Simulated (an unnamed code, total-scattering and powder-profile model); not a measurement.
# The PDF of CuNi2S2

Space group I4/mmm (no. 139), a = 3.5687 Å, c = 11.4399 Å.

| site | atom | x | y | z |
| --- | --- | --- | --- | --- |
| 2a | Cu | 0 | 0 | 0 |
| 4d | Ni | 1/2 | 0 | 1/4 |
| 4e | S | 1/2 | 1/2 | 0.1296 |

A made-up structure: cell and coordinates come from a PBE relaxation of a made-up starting structure.

Simulated PDF in the usual small-box form: Gaussian pair peaks weighted by bi bj/⟨b⟩² (atomic numbers for X-rays), the baseline −4πρ₀r, resolution damping and a Fourier cut at Qmax. Settings: X-ray weights (bi = Z), Uiso Cu 0.0091, Ni 0.0087, S 0.0107 Å², Qmax 18 Å⁻¹, Qdamp 0.045 Å⁻¹, Qbroad 0 Å⁻¹, δ₂ 1 Å², r up to 12.0 Å.

Predict G(r) up to 12 Å.

| maximum (Å) | G (Å⁻²) | heaviest pairs near it |
| --- | --- | --- |
| 2.31 | 2.0 | Ni–S 2.254 Å, 4 per Ni on average |
| 2.94 | 0.4 | Cu–S 2.927 Å, 8 per Cu on average |
| 3.44 | 3.3 | Cu–Ni 3.371 Å, 8 per Cu on average; Ni–Ni 3.569 Å, 4 per Ni on average; Cu–Cu 3.569 Å, 4 per Cu on average |
| 4.21 | 0.3 | Ni–S 4.221 Å, 8 per Ni on average |

Weights bi bj/⟨b⟩² an atom pair: Cu–Cu 1.54, Cu–Ni 1.48, Cu–S 0.85, Ni–Ni 1.43, Ni–S 0.82, S–S 0.47.

Further pairs under 3.3 Å, not among the heaviest above: Ni–Ni 2.523 Å, 4 per Ni; S–S 2.965 Å, 1 per S.

Maxima of clear prominence from the shortest distance on, r in Å (G in Å⁻²): 2.31 (2.0), 2.94 (0.4), 3.44 (3.3), 4.21 (0.3), 4.92 (3.5), 5.79 (2.4), 7.06 (0.3), 7.98 (7.5), 9.42 (3.3), 10.01 (0.7), 10.74 (3.4), 11.36 (1.5), 11.89 (2.2).

r in Å, G in Å⁻²: 0.90 -0.8, 1.00 -0.8, 1.10 -1.0, 1.20 -1.1, 1.30 -1.1, 1.40 -1.2, 1.50 -1.3, 1.60 -1.4, 1.70 -1.4, 1.80 -1.5, 1.90 -1.7, 2.00 -1.2, 2.10 0.1, 2.20 1.4, 2.30 2.0, 2.40 1.8, 2.50 1.2, 2.60 0.3, 2.70 -0.4, 2.80 -0.4, 2.90 0.3, 3.00 0.1, 3.10 -0.8, 3.20 -0.6, 3.30 1.3, 3.40 3.1, 3.50 2.9, 3.60 1.5, 3.70 -0.2, 3.80 -1.8, 3.90 -2.8, 4.00 -2.2, 4.10 -0.6, 4.20 0.3, 4.30 -0.3, 4.40 -1.6, 4.50 -2.4, 4.60 -1.9, 4.70 -0.2, 4.80 2.0, 4.90 3.4, 5.00 2.7, 5.10 0.2, 5.20 -2.5, 5.30 -3.4, 5.40 -2.2, 5.50 -0.2, 5.60 1.2, 5.70 2.1, 5.80 2.4, 5.90 1.9, 6.00 1.2, 6.10 0.9, 6.20 0.8, 6.30 -0.1, 6.40 -1.2, 6.50 -1.3, 6.60 -0.7, 6.70 -0.8, 6.80 -1.2, 6.90 -0.8, 7.00 0.1, 7.10 0.2, 7.20 -1.1, 7.30 -2.5, 7.40 -2.4, 7.50 -1.1, 7.60 0.0, 7.70 0.9, 7.80 3.0, 7.90 6.1, 8.00 7.4, 8.10 4.8, 8.20 0.3, 8.30 -3.1, 8.40 -4.2, 8.50 -4.0, 8.60 -3.6, 8.70 -3.3, 8.80 -2.6, 8.90 -1.2, 9.00 0.5, 9.10 1.3, 9.20 1.4, 9.30 2.2, 9.40 3.2, 9.50 2.6, 9.60 0.5, 9.70 -1.1, 9.80 -0.9, 9.90 0.1, 10.00 0.7, 10.10 0.4, 10.20 -0.7, 10.30 -2.0, 10.40 -2.7, 10.50 -1.7, 10.60 0.9, 10.70 3.2, 10.80 2.7, 10.90 -0.5, 11.00 -3.5, 11.10 -3.5, 11.20 -1.0, 11.30 1.2, 11.40 1.4, 11.50 0.3, 11.60 -0.4, 11.70 0.2, 11.80 1.6

Measured cost: 1.9 min on 4 threads of Arm Neoverse V1, shared host (unnamed code, cell relaxation, PBE, spin-polarised, CuNi2S2, 5 atoms, k-mesh 11×11×11, cutoff 420 eV).

[A formula made up here can match a known compound.]
